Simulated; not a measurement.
# What other settings do to the phonons of Sn2Os (built on the sites of a database entry of FeSi2), part 2 of 2

Aim: a phonon run on Sn2Os (built on the sites of a database entry of FeSi2) at the usual settings, then tests of other inputs against it.

DFT PBEsol, scalar-relativistic, plane waves, PAW.

So far, highest frequency on the path or at a solved wavevector (cm⁻¹): step 3 (phonons on a q mesh) 221.

The structure was built from a prototype and need not be the compound's stable phase.

### Step 4. Test: SCF threshold 0.001 eV

The change under test: SCF threshold 0.001 eV. Left out, the threshold of a response run is 1e-10 eV or tighter, since second derivatives need a tighter ground state than energies do; the typed value is looser. Against the base run the input also has a 2×2×2 q mesh and a cap on SCF iterations.

Contents of input.yaml:

```yaml
crystal:
  lattice:
    - [3.1727012468, 0.0, 0.0]
    - [0.0, 3.1727012468, 0.0]
    - [0.0, 0.0, 6.1424740199]
  atoms:
    - { symbol: Os, position: [0.0, 0.0, 0.0] }
    - { symbol: Sn, position: [0.5, 0.5, 0.2674884508] }
    - { symbol: Sn, position: [0.5, 0.5, 0.7325115492] }
kpoints:
  mp_grid: { grid: [16, 16, 8] }
hamiltonian:
  xc: pbesol
scf:
  occupations: { method: methfessel_paxton, width: 0.2 }
  max_iter: 100
  convergence: { dr2_threshold: 0.001 }
output:
  eigenvalues: true
phonons:
  method: dfpt
  qmesh: [2, 2, 2]
  temperatures: { t_max: 1000, t_step: 50 }
  qpath:
    path:
      - [[0.0, 0.0, 0.0], [0.0, 0.5, 0.0], [0.5, 0.5, 0.0], [0.0, 0.0, 0.0], [0.0, 0.0, 0.5], [0.0, 0.5, 0.5], [0.5, 0.5, 0.5], [0.0, 0.0, 0.5]]
      - [[0.0, 0.5, 0.0], [0.0, 0.5, 0.5]]
      - [[0.5, 0.5, 0.0], [0.5, 0.5, 0.5]]
    npoints: 10
```

Run with:

```console
dft run input.yaml --threads 8 --pin off --max-ram 14336MiB --backend cpu --events-out ev --progress --plain --runs-dir out
```

Numbers of over 12 decimals in the logs are rounded to 6 here.

The program printed:

```text
[...]
Crystal: 3 atoms, lattice volume = 61.830 Å³
Basis set: ecut = 420 eV, 1221 PW (Γ), exchange–correlation on 48×48×90 points (8 copies of the dense FFT grid, shifted against one another)
Bands: 27, of which v1, the nominal top of the filled ones, is band 22 counted from 1 (21 counted from 0)
Symmetry: 16 space group operations
k-points: 225 of 2048
[...]
SCF iter   1: F=—  HF=-23149.985410 eV  |F-HF|=—  |Δ(HF+E_count)|=         —  Δρ=5.79e-3  dr2=2.01e-2  ethr=1.77e-3  ⟨swp⟩=5.4  Hψ=25367  notcnv=0
[...]
SCF iter   5: F=-23149.981826 eV  HF=-23149.981826 eV  |F-HF|=5.31e-7  |Δ(HF+E_count)|=   8.37e-7  S|Δr|=    0.00e0  Δρ=3.35e-5  dr2=1.20e-6  ethr=1.89e-8  ⟨swp⟩=10.8  Hψ=45066  notcnv=0
SCF 1 converged in 5 iterations: F = -23149.981826 eV  dr2 = 1.20e-6
  Residual-converged pass: ⟨swp⟩=1.0  Hψ=6978  notcnv=0  max |occ|·‖R‖ = 7.1e-9 eV (tolerance 1.0e-8 eV)  dr2=1.20e-6  dr2_onsite=9.66e-8  max |Δocc| = 5.0e-10
[...]
SCF iter   2: F=-23149.981826 eV  HF=-23149.981826 eV  |F-HF|=8.66e-8  |Δ(HF+E_count)|=   5.86e-8  S|Δr|=    0.00e0  Δρ=1.86e-5  dr2=3.19e-7  ethr=2.74e-9  ⟨swp⟩=4.2  Hψ=16764  notcnv=0
SCF 2 converged in 2 iterations: F = -23149.981826 eV  dr2 = 3.19e-7
[...]
SCF converged after 5 iterations
[...]
Free energy (F): -23149.981826 eV
[...]
Internal energy: -23149.985735 eV  (E = F + TS)
E sigma→0 (E₀):  -23149.982803 eV
Entropy (-TS):   0.003909 eV (1.303 meV/atom)
Fermi energy:    15.774810 eV
[...]
--- Band table (eV; the first three rows and the last of 225) ---
  k-point 0: bands = [... 18 lower, 13.8352, 13.8352, 14.0309, 15.0258, 18.8363, 18.8363, 19.9404, 23.8911, ... 1 higher]
  k-point 1: bands = [... 18 lower, 13.8234, 13.8234, 14.0146, 15.0258, 18.9420, 18.9420, 19.4511, 23.6333, ... 1 higher]
  k-point 2: bands = [... 18 lower, 13.7956, 13.7956, 13.9544, 15.0259, 18.4471, 19.2368, 19.2368, 22.8476, ... 1 higher]
  k-point 224: bands = [... 18 lower, 13.0319, 13.0319, 13.7839, 16.3033, 16.8872, 16.8872, 16.9037, 17.9065, ... 1 higher]
[...]
ASR residual: 3.538e-2 → 0.000e0 eV/Å²; symmetrization residual: 1.601e-7 eV/Å²
  ASR residual per site (eV/Å²): 3.54e-2 1.04e-2 1.04e-2
  Γ frequencies (cm⁻¹): 0.00 0.00 0.00 87.59 87.59 115.35 115.35 156.04 220.85
--- Phonons (arbitrary-q DFPT): 6 irreducible q on the 2×2×2 mesh ---
[...]
interpolated dispersion: 93 rows × 9 modes
[...]
```

It took 2.5 min on 8 threads of Intel Xeon Platinum 8488C (Sapphire Rapids), shared host; peak memory 2.1 GiB.

Numbers from this step:

```
sum-rule residual before enforcement : 0.03538 eV/Å²
```

Frequencies (cm⁻¹) solved at each irreducible wavevector; negative means imaginary. Frequencies by wavevector, by row:

```csv
q in reciprocal lattice units,star,mode 1,mode 2,mode 3,mode 4,mode 5,mode 6,mode 7,mode 8,mode 9
0 0 0,1,0,0,0,87.6,87.6,115.3,115.3,156,220.8
0 0 -0.5,1,23.1,23.1,76.9,90.4,90.4,118.2,118.2,168.5,201.8
0 -0.5 0,2,72.5,73.8,90.6,91.1,111.7,113.8,168,187.5,217.7
0 -0.5 -0.5,2,73.9,74.2,88.3,88.4,99.6,168,174.3,182.6,188.5
-0.5 -0.5 0,1,81.5,103.3,117.9,117.9,146.4,146.4,177.6,177.6,207
-0.5 -0.5 -0.5,1,55.4,115.5,115.5,141.3,152.9,152.9,174.7,174.7,185.8
```

Patterns of degenerate modes are one choice out of their space. The modes at Γ (shares of kinetic energy by element, %):

```csv
mode,frequency (cm⁻¹),symmetry,Os %,Sn %
1,0.0,acoustic,44,56
2,0.0,acoustic,44,56
3,0.0,acoustic,44,56
4,87.6,Eg,0,100
5,87.6,Eg,0,100
6,115.3,Eu,56,44
7,115.3,Eu,56,44
8,156.0,A2u,56,44
9,220.8,A1g,0,100
```

With SCF threshold 0.001 eV the modes at Γ move by less than 0.1 cm⁻¹. The program converged the ground state far past the typed threshold, as a response run does, so the frequencies hardly move; the sum-rule residuals can still show it.

### Step 5. Test: response accuracy high

The change under test: response accuracy high. The key sets when the response loops end. Against the base run the input also has a 2×2×2 q mesh.

input.yaml, as its differences from that of step 4:

```diff
@@ -15,4 +15,2 @@
   occupations: { method: methfessel_paxton, width: 0.2 }
-  max_iter: 100
-  convergence: { dr2_threshold: 0.001 }
 output:
@@ -29 +27,2 @@
     npoints: 10
+  response_accuracy: high
```

The program printed:

```text
[...]
Crystal: 3 atoms, lattice volume = 61.830 Å³
Basis set: ecut = 420 eV, 1221 PW (Γ), exchange–correlation on 48×48×90 points (8 copies of the dense FFT grid, shifted against one another)
Bands: 27, of which v1, the nominal top of the filled ones, is band 22 counted from 1 (21 counted from 0)
Symmetry: 16 space group operations
k-points: 225 of 2048
[...]
SCF iter   1: F=—  HF=-23149.985410 eV  |F-HF|=—  |Δ(HF+E_count)|=         —  Δρ=5.79e-3  dr2=2.01e-2  ethr=1.77e-3  ⟨swp⟩=5.4  Hψ=25367  notcnv=0
[...]
SCF iter  10: F=-23149.981827 eV  HF=-23149.981827 eV  |F-HF|=3.64e-12  |Δ(HF+E_count)|=  1.09e-11  S|Δr|=    0.00e0  Δρ=4.80e-8  dr2=2.75e-12  ethr=1.00e-12  ⟨swp⟩=6.8  Hψ=27124  notcnv=0
SCF 1 converged in 10 iterations: F = -23149.981827 eV  dr2 = 2.75e-12
[...]
SCF iter   2: F=-23149.981827 eV  HF=-23149.981827 eV  |F-HF|=0.00e0  |Δ(HF+E_count)|=   9.38e-8  S|Δr|=    0.00e0  Δρ=8.29e-8  dr2=4.98e-12  ethr=1.00e-12  ⟨swp⟩=3.8  Hψ=28374  notcnv=0
SCF 2 converged in 2 iterations: F = -23149.981827 eV  dr2 = 4.98e-12
[...]
SCF converged after 10 iterations
[...]
Free energy (F): -23149.981827 eV
[...]
Internal energy: -23149.985735 eV  (E = F + TS)
E sigma→0 (E₀):  -23149.982804 eV
Entropy (-TS):   0.003908 eV (1.303 meV/atom)
Fermi energy:    15.774528 eV
[...]
--- Band table (eV; the first three rows and the last of 225) ---
  k-point 0: bands = [... 18 lower, 13.8347, 13.8347, 14.0305, 15.0253, 18.8362, 18.8362, 19.9404, 23.8907, ... 1 higher]
  k-point 1: bands = [... 18 lower, 13.8229, 13.8229, 14.0141, 15.0253, 18.9420, 18.9420, 19.4510, 23.6333, ... 1 higher]
  k-point 2: bands = [... 18 lower, 13.7951, 13.7951, 13.9541, 15.0255, 18.4470, 19.2367, 19.2367, 22.8475, ... 1 higher]
  k-point 224: bands = [... 18 lower, 13.0318, 13.0318, 13.7834, 16.3028, 16.8871, 16.8871, 16.9036, 17.9062, ... 1 higher]
[...]
ASR residual: 3.045e-5 → 0.000e0 eV/Å²; symmetrization residual: 1.825e-7 eV/Å²
  ASR residual per site (eV/Å²): 1.35e-5 3.05e-5 3.05e-5
  Γ frequencies (cm⁻¹): 0.00 0.00 0.00 87.59 87.59 115.35 115.35 156.04 220.85
--- Phonons (arbitrary-q DFPT): 6 irreducible q on the 2×2×2 mesh ---
[...]
interpolated dispersion: 93 rows × 9 modes
[...]
```

Run time: 3 min. Hardware: 8 threads; peak memory 2.2 GiB; 21 min of CPU time.

This step gave:

- sum-rule residual before enforcement: 3.05e-5 eV/Å²

Frequencies (cm⁻¹) solved at each irreducible wavevector; negative means imaginary. Frequencies by wavevector, by row:

```csv
q in reciprocal lattice units,star,mode 1,mode 2,mode 3,mode 4,mode 5,mode 6,mode 7,mode 8,mode 9
0 0 0,1,0,0,0,87.6,87.6,115.3,115.3,156,220.8
0 0 -0.5,1,23.1,23.1,76.9,90.4,90.4,118.2,118.2,168.5,201.8
0 -0.5 0,2,72.6,73.8,90.6,91.1,111.7,113.8,168,187.5,217.7
0 -0.5 -0.5,2,73.9,74.2,88.3,88.4,99.6,168,174.3,182.6,188.5
-0.5 -0.5 0,1,81.5,103.3,117.9,117.9,146.4,146.4,177.6,177.6,207
-0.5 -0.5 -0.5,1,55.4,115.5,115.5,141.3,152.9,152.9,174.7,174.7,185.8
```

Patterns of degenerate modes are one choice out of their space. The modes at Γ (shares of kinetic energy by element, %):

```csv
mode,frequency (cm⁻¹),symmetry,Os %,Sn %
1,0.0,acoustic,44,56
2,0.0,acoustic,44,56
3,0.0,acoustic,44,56
4,87.6,Eg,0,100
5,87.6,Eg,0,100
6,115.3,Eu,56,44
7,115.3,Eu,56,44
8,156.0,A2u,56,44
9,220.8,A1g,0,100
```

With response accuracy high the modes at Γ move by less than 0.1 cm⁻¹.

### Step 6. Summary of results

| Property | Result |
| --- | --- |
| highest optical mode at the zone centre (no LO-TO term), base | 221 cm⁻¹ |
| lowest optical zone-centre mode, base | 87.6 cm⁻¹ |
| highest optical mode at the zone centre (no LO-TO term), SCF threshold 0.001 eV | 221 cm⁻¹ |
| lowest optical zone-centre mode, SCF threshold 0.001 eV | 87.6 cm⁻¹ |
| highest optical mode at the zone centre (no LO-TO term), response accuracy high | 221 cm⁻¹ |
| lowest optical zone-centre mode, response accuracy high | 87.6 cm⁻¹ |

In words: With SCF threshold 0.001 eV the modes at Γ move by less than 0.1 cm⁻¹. The program converged the ground state far past the typed threshold, as a response run does, so the frequencies hardly move; the sum-rule residuals can still show it. With response accuracy high the modes at Γ move by less than 0.1 cm⁻¹. With no gap, or one that is small against the smearing, the frequencies hang on the k mesh and the smearing, most of all near Kohn anomalies. Spin-orbit coupling is left out, which can matter for the heavy elements here. The starting cell was built on a prototype and not taken from a measurement, so the phase need not exist. These are harmonic frequencies at zero temperature: anharmonic shifts, linewidths and thermal expansion are left out.

[Logs are printed without paths, hosts, clocks, repeated set-up lines and the standing remarks that a program may print on its own settings, such as how far it seeks lower states.]

[Hosts, paths, dates, database ids (printed as entryN), source tags and the programs' standing remarks are cut or masked in the printed files.]
